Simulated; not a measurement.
# La8Te3Se5 (Te on 38 % of the Se sites, one arrangement): spectral function in the small cell's zone

Aim: the bands of La8Te3Se5 (Te on 38 % of the Se sites, one arrangement) unfolded onto the small cell's zone, to see what the second element does to them.

Calculated with an electronic-structure code; DFT, PBEsol+U, plane-wave PAW, default files, scalar-relativistic, in the first sound run; inputs show where later runs differ.

The structure was built from a prototype and need not be the compound's stable phase.

## 1. Set-up

Symmetry: R-3m, No. 166, trigonal system. Conventional cell: a = 8.770 Å, b = 8.770 Å, c = 21.481 Å, α = 90.00°, β = 90.00°, γ = 120.00°. La has 4 Se at 3.10 Å and 2 Te at 3.10 Å nearest. Nearest to La lie 3 Te at 3.10 Å and 3 Se at 3.10 Å. Nearest to Se lie 6 La at 3.10 Å. Nearest to Te lie 6 La at 3.10 Å. Nearest to Se lie 6 La at 3.10 Å. It derives from LaSe. How the cell was made: substitutional alloy; site: Se; solute: Te; fraction 0.375; sites picked by the rule 'layered', which a small cell need not show; lattice typed at the start. Farther neighbours and most contacts between anions are not listed.

## 2. Relaxing the atoms

Atoms near a foreign or missing neighbour move off the ideal sites, so they are relaxed first.

input.yaml reads:

```yaml
crystal:
  lattice:
    - [0.0, -6.201, -6.201]
    - [6.201, 6.201, 0.0]
    - [6.201, 0.0, 6.201]
  atoms:
    - { symbol: La, position: [0.5, 0.0, 0.0] }
    - { symbol: La, position: [0.5, 0.5, 0.0] }
    - { symbol: La, position: [0.5, 0.0, 0.5] }
    - { symbol: La, position: [0.5, 0.5, 0.5] }
    - { symbol: La, position: [0.0, 0.0, 0.0] }
    - { symbol: La, position: [0.0, 0.5, 0.0] }
    - { symbol: La, position: [0.0, 0.0, 0.5] }
    - { symbol: La, position: [0.0, 0.5, 0.5] }
    - { symbol: Se, position: [0.25, 0.25, 0.25] }
    - { symbol: Se, position: [0.25, 0.75, 0.25] }
    - { symbol: Se, position: [0.25, 0.25, 0.75] }
    - { symbol: Se, position: [0.25, 0.75, 0.75] }
    - { symbol: Te, position: [0.75, 0.25, 0.25] }
    - { symbol: Te, position: [0.75, 0.75, 0.25] }
    - { symbol: Se, position: [0.75, 0.25, 0.75] }
    - { symbol: Te, position: [0.75, 0.75, 0.75] }
kpoints:
  mp_grid: { grid: [4, 4, 4] }
scf:
  occupations: { method: fermi_dirac, width: 0.02 }
  n_extra_bands: 13
hamiltonian:
  xc: pbesol
  pseudopotentials: { kind: paw }
  hubbard:
    projectors: ortho-atomic
    sites: [{ species: La, l: f, u_eff: 6 }]
output:
  forces: true
relax:
  f_tol: 0.04
  max_steps: 40
```

Run with:

```
> dft run input.yaml --threads 4 --pin off --max-ram 14336MiB --backend cpu --events-out ev --progress --plain --runs-dir out
```

Numbers of over 12 decimals in the logs are rounded to 6 here.

The log of the run:

```text
scf.n_extra_bands = 13 over 108 filled bands (N_el = 216.0): the run solves 121 bands
Engine: dft, aarch64-unknown-linux-gnu
Pseudopotentials: kind: paw
Pseudopotential: La, paw, valence charge 11, recommended cutoff 420 eV (normal), La.paw
Pseudopotential: Se, paw, valence charge 16, recommended cutoff 420 eV (normal), Se.paw
Pseudopotential: Te, paw, valence charge 16, recommended cutoff 420 eV (normal), Te.paw
Functional definition: PBEsol
  exchange = pbesol_x
  correlation = pbesol_c
Crystal: 16 atoms, lattice volume = 476.887 Å³
Basis set: ecut = 420 eV, 9377 PW (Γ), exchange–correlation on 120×120×120 points (8 copies of the dense FFT grid, shifted against one another)
Bands: 121, of which v1, the nominal top of the filled ones, is band 108 counted from 1 (107 counted from 0)
Symmetry: 12 space group operations
Space group: R-3m (ITA 166), of the structure as read, at distance tolerance 7.8e-5 Å
k-points: 13 of 64
Non-local potential: La, projectors of the file, l = 0: 3, l = 1: 2, l = 2: 2, l = 3: 3
Non-local potential: Se, projectors of the file, l = 0: 2, l = 1: 2, l = 2: 3, l = 3: 1
Non-local potential: Te, projectors of the file, l = 0: 2, l = 1: 2, l = 2: 2, l = 3: 2
PAW form: soft (Blöchl's): semilocal exchange-correlation on the pseudo side does not see the compensation charge
PAW frozen core: La, regenerated for the run's functional, and the local potential with it (the file was generated under x = pbe(κ = 0.804, μ = 0.219515), c = pbe(β = 0.066725))
PAW frozen core: Se, regenerated for the run's functional, and the local potential with it (the file was generated under x = pbe(κ = 0.804, μ = 0.219515), c = pbe(β = 0.066725))
PAW frozen core: Te, regenerated for the run's functional, and the local potential with it (the file was generated under x = pbe(κ = 0.804, μ = 0.219515), c = pbe(β = 0.066725))
PAW one-centre angular grid: La, 590 points (default); XC on 64 Gauss nodes
PAW one-centre angular grid: Se, 590 points (default); XC on 64 Gauss nodes
PAW one-centre angular grid: Te, 590 points (default); XC on 64 Gauss nodes
Initial density: superposition of atomic densities (chi_scale 0.1, normalization cell, long waves of neutral atoms under a Hubbard term (reshape's long-wave potential 0.04 eV rms, cloud 3.45 Å wide))
Initial wavefunctions: pseudopotential atomic-orbital guess
Functional: x = pbesol(κ = 0.804, μ = 0.123457), c = pbesol(β = 0.046)
SCF iter   1: F=—  HF=-97150.837231 eV  |F-HF|=—  |Δ(HF+E_count)|=         —  Δρ=5.17e-2  dr2=3.40e1  ethr=3.10e-3  ⟨swp⟩=7.4  Hψ=7336  notcnv=0
preconditioner: auto → Kerker (q_TF=auto, 2.391 Å⁻¹)  [metal: Δε(μ)=0.014 eV  Ē_g=11.275 eV  σ=0.020 eV  W_gap=0.17  n_scr=112 (ndim 8)  ℏωp=18.6 eV  f_vac=0.000  D(μ)=16.25/eV (n_scr^D=136)]
SCF iter   2: F=—  HF=-97144.083757 eV  |F-HF|=—  |Δ(HF+E_count)|=    6.75e0  Δρ=2.51e-2  dr2=9.12e0  ethr=3.10e-3  ⟨swp⟩=3.5  Hψ=3533  notcnv=0  defer=64
SCF iter   3: F=—  HF=-97141.518901 eV  |F-HF|=—  |Δ(HF+E_count)|=    2.56e0  Δρ=8.88e-3  dr2=1.49e0  ethr=3.10e-3  ⟨swp⟩=4.3  Hψ=2678  notcnv=0  defer=65
SCF iter   4: F=—  HF=-97141.181998 eV  |F-HF|=—  |Δ(HF+E_count)|=   3.37e-1  Δρ=3.84e-3  dr2=3.09e-1  ethr=6.88e-4  ⟨swp⟩=3.7  Hψ=2513  notcnv=0  defer=72
SCF iter   5: F=—  HF=-97141.117373 eV  |F-HF|=—  |Δ(HF+E_count)|=   6.46e-2  Δρ=1.30e-3  dr2=2.37e-2  ethr=1.43e-4  ⟨swp⟩=4.1  Hψ=2119  notcnv=0  defer=72
SCF iter   6: F=—  HF=-97141.111675 eV  |F-HF|=—  |Δ(HF+E_count)|=   5.70e-3  Δρ=2.54e-4  dr2=8.31e-4  ethr=1.10e-5  ⟨swp⟩=3.5  Hψ=2932  notcnv=0  defer=72
SCF iter   7: F=—  HF=-97141.111399 eV  |F-HF|=—  |Δ(HF+E_count)|=   2.76e-4  Δρ=8.26e-5  dr2=1.04e-4  ethr=3.85e-7  ⟨swp⟩=2.1  Hψ=2826  notcnv=0  defer=72
SCF iter   8: F=-97141.111376 eV  HF=-97141.111385 eV  |F-HF|=8.68e-6  |Δ(HF+E_count)|=   1.43e-5  Δρ=3.25e-5  dr2=1.16e-5  ethr=1.85e-8  ⟨swp⟩=3.8  Hψ=7402  notcnv=0
SCF 1 converged in 8 iterations: F = -97141.111376 eV  dr2 = 1.16e-5
  greatest PAW one-centre occupation: 1.000 electrons in one spin orbital (limit 2), on the Se atom at site 9 (counted from 0), in its partial waves of l = 2
relax step   1: F+E_penalty+E_count = -97141.11137592 eV  Δ(F+E_penalty+E_count) = +0.000e0 eV  max|allowed force component| = 4.805e-1 eV/Å  Δτ_max = 0.0000 Å  (8 SCF iters, dr2 threshold 4.00e-5 eV, accepted)
Initial density: handed on by an earlier stage of this run
Initial wavefunctions: those handed on with the density
iter 1 solved again at ethr=1.82e-3 eV; its pass at ethr=3.10e-3 eV (dr2=3.93e0 eV) is discarded
SCF iter   1: F=—  HF=-97142.791418 eV  |F-HF|=—  |Δ(HF+E_count)|=         —  Δρ=1.16e-2  dr2=3.96e0  ethr=1.82e-3  ⟨swp⟩=1.5  Hψ=6934  notcnv=0  defer=16
preconditioner: auto → Kerker (q_TF=auto, 2.391 Å⁻¹)  [metal: Δε(μ)=0.016 eV  Ē_g=11.523 eV  σ=0.020 eV  W_gap=0.19  n_scr=112 (ndim 8)  ℏωp=18.6 eV  f_vac=0.000  D(μ)=4.94/eV (n_scr^D=14)]
SCF iter   2: F=—  HF=-97142.377462 eV  |F-HF|=—  |Δ(HF+E_count)|=   4.14e-1  Δρ=7.79e-3  dr2=2.31e0  ethr=1.82e-3  ⟨swp⟩=1.5  Hψ=1556  notcnv=0  defer=16
SCF iter   3: F=—  HF=-97141.853827 eV  |F-HF|=—  |Δ(HF+E_count)|=   5.24e-1  Δρ=2.44e-3  dr2=1.82e-1  ethr=1.07e-3  ⟨swp⟩=4.0  Hψ=2334  notcnv=0  defer=44
SCF iter   4: F=—  HF=-97141.814739 eV  |F-HF|=—  |Δ(HF+E_count)|=   3.91e-2  Δρ=1.32e-3  dr2=1.31e-2  ethr=8.41e-5  ⟨swp⟩=4.1  Hψ=3461  notcnv=0  defer=55
SCF iter   5: F=—  HF=-97141.811384 eV  |F-HF|=—  |Δ(HF+E_count)|=   3.35e-3  Δρ=4.09e-4  dr2=1.84e-3  ethr=6.09e-6  ⟨swp⟩=2.4  Hψ=3073  notcnv=0  defer=55
SCF iter   6: F=—  HF=-97141.811088 eV  |F-HF|=—  |Δ(HF+E_count)|=   2.96e-4  Δρ=1.52e-4  dr2=2.64e-4  ethr=8.52e-7  ⟨swp⟩=2.2  Hψ=1959  notcnv=0  defer=55
SCF iter   7: F=—  HF=-97141.811051 eV  |F-HF|=—  |Δ(HF+E_count)|=   3.70e-5  Δρ=5.15e-5  dr2=3.55e-5  ethr=1.22e-7  ⟨swp⟩=3.0  Hψ=3306  notcnv=0  defer=55
SCF iter   8: F=-97141.811041 eV  HF=-97141.811043 eV  |F-HF|=2.67e-6  |Δ(HF+E_count)|=   7.30e-6  Δρ=1.89e-5  dr2=4.28e-6  ethr=6.68e-9  ⟨swp⟩=5.2  Hψ=5925  notcnv=0
SCF 2 converged in 8 iterations: F = -97141.811041 eV  dr2 = 4.28e-6
  greatest PAW one-centre occupation: 1.000 electrons in one spin orbital (limit 2), on the Se atom at site 11 (counted from 0), in its partial waves of l = 2
relax step   2: F+E_penalty+E_count = -97141.81104071 eV  Δ(F+E_penalty+E_count) = -6.997e-1 eV  max|allowed force component| = 6.888e-2 eV/Å  Δτ_max = 0.1950 Å  (8 SCF iters, dr2 threshold 1.44e-5 eV, accepted)
SCF iter   1: F=—  HF=-97141.828422 eV  |F-HF|=—  |Δ(HF+E_count)|=         —  Δρ=1.60e-3  dr2=6.17e-2  ethr=3.84e-4  ⟨swp⟩=5.0  Hψ=2643  notcnv=0  defer=56
preconditioner: auto → Kerker (q_TF=auto, 2.391 Å⁻¹)  [metal: Δε(μ)=0.042 eV  Ē_g=11.546 eV  σ=0.020 eV  W_gap=0.46  n_scr=112 (ndim 8)  ℏωp=18.6 eV  f_vac=0.000  D(μ)=4.17/eV (n_scr^D=14)]
SCF iter   2: F=—  HF=-97141.822093 eV  |F-HF|=—  |Δ(HF+E_count)|=   6.33e-3  Δρ=1.04e-3  dr2=3.59e-2  ethr=2.86e-5  ⟨swp⟩=2.5  Hψ=1978  notcnv=0  defer=56
SCF iter   3: F=—  HF=-97141.813691 eV  |F-HF|=—  |Δ(HF+E_count)|=   8.40e-3  Δρ=3.15e-4  dr2=2.07e-3  ethr=1.66e-5  ⟨swp⟩=3.5  Hψ=2273  notcnv=0  defer=56
preconditioner: auto → Resta (q_TF=auto, 2.391 Å⁻¹)  ε∞=3.6  [insulator: Δε(μ)=0.053 eV  Ē_g=11.546 eV  σ=0.020 eV  W_gap=0.55  n_scr=112 (ndim 8)  ℏωp=18.6 eV  f_vac=0.000  D(μ)=4.21/eV (n_scr^D=14)  ε∞_Penn≈3.6]
SCF iter   4: F=—  HF=-97141.813203 eV  |F-HF|=—  |Δ(HF+E_count)|=   4.89e-4  Δρ=1.84e-4  dr2=1.48e-4  ethr=9.60e-7  ⟨swp⟩=2.9  Hψ=2985  notcnv=0  defer=56
SCF iter   5: F=—  HF=-97141.813166 eV  |F-HF|=—  |Δ(HF+E_count)|=   3.67e-5  Δρ=3.88e-5  dr2=2.07e-5  ethr=6.87e-8  ⟨swp⟩=2.1  Hψ=2930  notcnv=0  defer=56
SCF iter   6: F=—  HF=-97141.813454 eV  |F-HF|=—  |Δ(HF+E_count)|=   2.88e-4  Δρ=1.09e-5  dr2=7.86e-7  ethr=9.56e-9  ⟨swp⟩=2.4  Hψ=2062  notcnv=0  defer=56
SCF iter   7: F=—  HF=-97141.813454 eV  |F-HF|=—  |Δ(HF+E_count)|=   1.07e-7  Δρ=3.79e-6  dr2=1.29e-7  ethr=4.63e-11  ⟨swp⟩=6.2  Hψ=7144  notcnv=0
SCF iter   8: F=-97141.813454 eV  HF=-97141.813454 eV  |F-HF|=1.08e-8  |Δ(HF+E_count)|=   1.37e-8  Δρ=1.23e-6  dr2=1.13e-8  ethr=4.63e-11  ⟨swp⟩=5.0  Hψ=7047  notcnv=0
SCF 3 converged in 8 iterations: F = -97141.813454 eV  dr2 = 1.13e-8
relax step   3: F+E_penalty+E_count = -97141.81345422 eV  Δ(F+E_penalty+E_count) = -2.414e-3 eV  max|allowed force component| = 6.515e-2 eV/Å  Δτ_max = 0.0314 Å  (8 SCF iters, accepted)
[...]
relax step   4: F+E_penalty+E_count = -97141.81238732 eV  Δ(F+E_penalty+E_count) = +1.067e-3 eV  max|allowed force component| = 6.120e-2 eV/Å  Δτ_max = 0.0262 Å  (8 SCF iters, rejected (line search))
SCF iter   1: F=—  HF=-97141.827326 eV  |F-HF|=—  |Δ(HF+E_count)|=         —  Δρ=1.33e-3  dr2=4.26e-2  ethr=2.05e-4  ⟨swp⟩=4.8  Hψ=2753  notcnv=0  defer=61
preconditioner: auto → Resta (q_TF=auto, 2.391 Å⁻¹)  ε∞=3.6  [insulator: Δε(μ)=0.056 eV  Ē_g=11.549 eV  σ=0.020 eV  W_gap=0.59  n_scr=112 (ndim 8)  ℏωp=18.6 eV  f_vac=0.000  D(μ)=4.60/eV (n_scr^D=14)  ε∞_Penn≈3.6]
SCF iter   2: F=—  HF=-97141.818294 eV  |F-HF|=—  |Δ(HF+E_count)|=   9.03e-3  Δρ=5.88e-4  dr2=4.35e-3  ethr=1.97e-5  ⟨swp⟩=3.3  Hψ=2326  notcnv=0  defer=59
SCF iter   3: F=—  HF=-97141.817001 eV  |F-HF|=—  |Δ(HF+E_count)|=   1.29e-3  Δρ=1.41e-4  dr2=1.69e-4  ethr=2.01e-6  ⟨swp⟩=2.7  Hψ=2259  notcnv=0  defer=59
SCF iter   4: F=—  HF=-97141.816945 eV  |F-HF|=—  |Δ(HF+E_count)|=   5.58e-5  Δρ=3.73e-5  dr2=1.10e-5  ethr=7.81e-8  ⟨swp⟩=2.8  Hψ=2768  notcnv=0  defer=59
SCF iter   5: F=—  HF=-97141.817225 eV  |F-HF|=—  |Δ(HF+E_count)|=   2.80e-4  Δρ=1.51e-5  dr2=8.32e-7  ethr=5.10e-9  ⟨swp⟩=2.1  Hψ=2731  notcnv=0  defer=59
SCF iter   6: F=-97141.817225 eV  HF=-97141.817225 eV  |F-HF|=5.22e-9  |Δ(HF+E_count)|=   1.50e-7  Δρ=1.79e-6  dr2=1.88e-8  ethr=4.63e-11  ⟨swp⟩=6.0  Hψ=7078  notcnv=0
SCF 5 converged in 6 iterations: F = -97141.817225 eV  dr2 = 1.88e-8
relax step   5: F+E_penalty+E_count = -97141.81722500 eV  Δ(F+E_penalty+E_count) = -3.771e-3 eV  max|allowed force component| = 6.712e-3 eV/Å  Δτ_max = 0.0128 Å  (6 SCF iters, accepted)
NSCF: frozen V_eff on 13 k-points
the band table was solved once a step of the walk had ended and its energy, with any forces and stress, was formed, with the checks that follow a solve (6123 applications of the Hamiltonian). They found nothing against the state; the energy, forces and stress were not computed again (output.eigenvalues in the input reference)
SCF converged after 6 iterations
Free energy (F): -97141.817225 eV
Harris-Foulkes:  -97141.817225 eV  (|F-HF|=5.22e-9)
Internal energy: -97141.810394 eV  (E = F + TS)
E sigma→0 (E₀):  -97141.813809 eV
Entropy (-TS):   -0.006831 eV (-0.427 meV/atom)
Fermi energy:    11.965416 eV
--- Per-component energies (eV) ---
  E_band       = -2754.261516
  E_kinetic    = 2693.038964
  E_local      = -19130.575999  (includes V_loc(G=0)·N_el)
  E_nonlocal   = -3130.513647
  E_hartree    = 9687.062326
  E_xc         = -2009.132911
  E_vxc        = -2001.467230  (∫ρ·V_xc dr)
  E_hubbard    = 2.133640  (on-site DFT+U / exact-exchange correction)
  E_vhub       = 2.116694  (the Hubbard potential's part of the band-sum identity)
  E_paw        = -65712.539687  (= ΣΔE_a)
  E_vpaw       = -560.982817  (= ΣTr[D̂ρ^β])
  E_aug_tail   = -0.003464  (compensation charges beyond the density's cutoff)
  E_ewald      = -19548.802390
  E_core_change = 7.522773  (= ΣΔE_core)
  E_smearing   = -0.006831  (= −TS)
  E_closure    = -0.000000  (closes the sum)
  Σ components = -97141.817225   (vs F -97141.817225, Δ=0.00e0)
--- Forces (eV/Å), atoms counted from 1 ---
  atom   1  La     0.00176353    -0.00176353     0.00671184
  atom   2  La     0.00457667    -0.00457667    -0.00457667
  atom   3  La    -0.00671184    -0.00176353    -0.00176353
  atom   4  La     0.00176353     0.00671184    -0.00176353
  atom   5  La    -0.00176353    -0.00671184     0.00176353
  atom   6  La     0.00671184     0.00176353     0.00176353
  atom   7  La    -0.00457667     0.00457667     0.00457667
  atom   8  La    -0.00176353     0.00176353    -0.00671184
  atom   9  Se     0.00000000     0.00000000     0.00000000
  atom  10  Se    -0.00000000    -0.00000000     0.00000000
  atom  11  Se     0.00000000     0.00000000     0.00000000
  atom  12  Se     0.00000000    -0.00000000     0.00000000
  atom  13  Te     0.00000000     0.00000000    -0.00000000
  atom  14  Te     0.00000000     0.00000000     0.00000000
  atom  15  Se     0.00000000     0.00000000     0.00000000
  atom  16  Te     0.00000000     0.00000000    -0.00000000
  max |Σ_I F_I| component: 2.60e-18 eV/Å
--- Band table (eV; the first three rows and the last of 13) ---
  k-point 0: bands = [... 104 lower, 10.0508, 10.0508, 10.0554, 11.7562, 11.7562, 11.8983, 12.6360, 12.6360, ... 9 higher]
  k-point 1: bands = [... 104 lower, 10.5648, 10.5739, 10.6148, 11.8666, 12.0148, 12.1301, 12.8992, 12.9155, ... 9 higher]
  k-point 2: bands = [... 104 lower, 11.2632, 11.4599, 11.5571, 11.6098, 11.7315, 11.9103, 12.3455, 12.4019, ... 9 higher]
  k-point 12: bands = [... 104 lower, 11.1162, 11.3068, 11.3068, 12.0332, 12.0332, 12.0509, 12.3630, 12.3630, ... 9 higher]
Occupation matrices written to <dir>
--- Relaxed structure (5 steps of the walk, 4 accepted, 0 SCFs on fresh bases) ---
  F+E_penalty+E_count = -97141.81722500 eV   max|allowed force component| = 6.712e-3 eV/Å
  atoms:
    - { symbol: La, position: [0.479314, -0.000961023, -0.018764] }
    - { symbol: La, position: [0.470159, 0.490053, -0.00994693] }
    - { symbol: La, position: [0.479314, -0.000961023, 0.499039] }
    - { symbol: La, position: [0.479314, 0.481236, 0.499039] }
    - { symbol: La, position: [0.020686, 0.018764, 0.000961023] }
    - { symbol: La, position: [0.020686, 0.500961, 0.000961023] }
    - { symbol: La, position: [0.029841, 0.00994693, 0.509947] }
    - { symbol: La, position: [0.020686, 0.500961, 0.518764] }
    - { symbol: Se, position: [0.250000, 0.250000, 0.250000] }
    - { symbol: Se, position: [0.25, 0.750000, 0.25] }
    - { symbol: Se, position: [0.25, 0.25, 0.750000] }
    - { symbol: Se, position: [0.25, 0.750000, 0.750000] }
    - { symbol: Te, position: [0.750000, 0.250000, 0.250000] }
    - { symbol: Te, position: [0.750000, 0.750000, 0.25] }
    - { symbol: Se, position: [0.750000, 0.25, 0.750000] }
    - { symbol: Te, position: [0.750000, 0.750000, 0.750000] }
```

Run time: 1.7 min. Hardware: 4 threads of Arm Neoverse V2, shared host; peak memory 2.5 GiB; 6.6 min of CPU time.

Relaxation path:

```
step  energy less that of the first step (eV)  largest force component (eV/Å)
   1                                   0.0000                          0.4805
   2                                  -0.6997                          0.0689
   3                                  -0.7021                          0.0652
   4                                  -0.7010                          0.0612
   5                                  -0.7058                          0.0067
```

Relaxation step 4 was tried and not accepted.

The run keeps the 12 symmetry operations that it works with, so distortions that break them were not tested.

The atoms that moved most (Å):

```
atom      dx      dy      dz  length
 La2  -0.123   0.123   0.123   0.214
 La7   0.123  -0.123  -0.123   0.214
 La4  -0.122   0.012   0.122   0.173
 La1  -0.122   0.122   0.012   0.173
 La6   0.012  -0.122  -0.122   0.173
 La5   0.122  -0.012  -0.122   0.173
 La3  -0.012   0.122   0.122   0.173
 La8   0.122  -0.122  -0.012   0.173
```

Numbers from this step:

```yaml
free_energy: -97141.8172 eV
energy_at_zero_smearing: -97141.8138 eV
smearing_term_ts: 0.006831 eV
fermi_energy: 11.97 eV
symmetry_operations: 12
```

The relaxation ends 44 meV an atom lower, with a largest force component of 0.0067 eV/Å.

[end of part 1 of 4]

[Logs are printed without paths, hosts, clocks, repeated set-up lines and the standing remarks that a program may print on its own settings, such as how far it seeks lower states.]

[Hosts, paths, dates, database ids (printed as entryN), source tags and the programs' standing remarks are cut or masked in the printed files.]

[Maps of the electrostatic potential energy from the program leave out the sawtooth potential of an applied field or a dipole correction, so their vacuum need not be flat; work functions include it.]
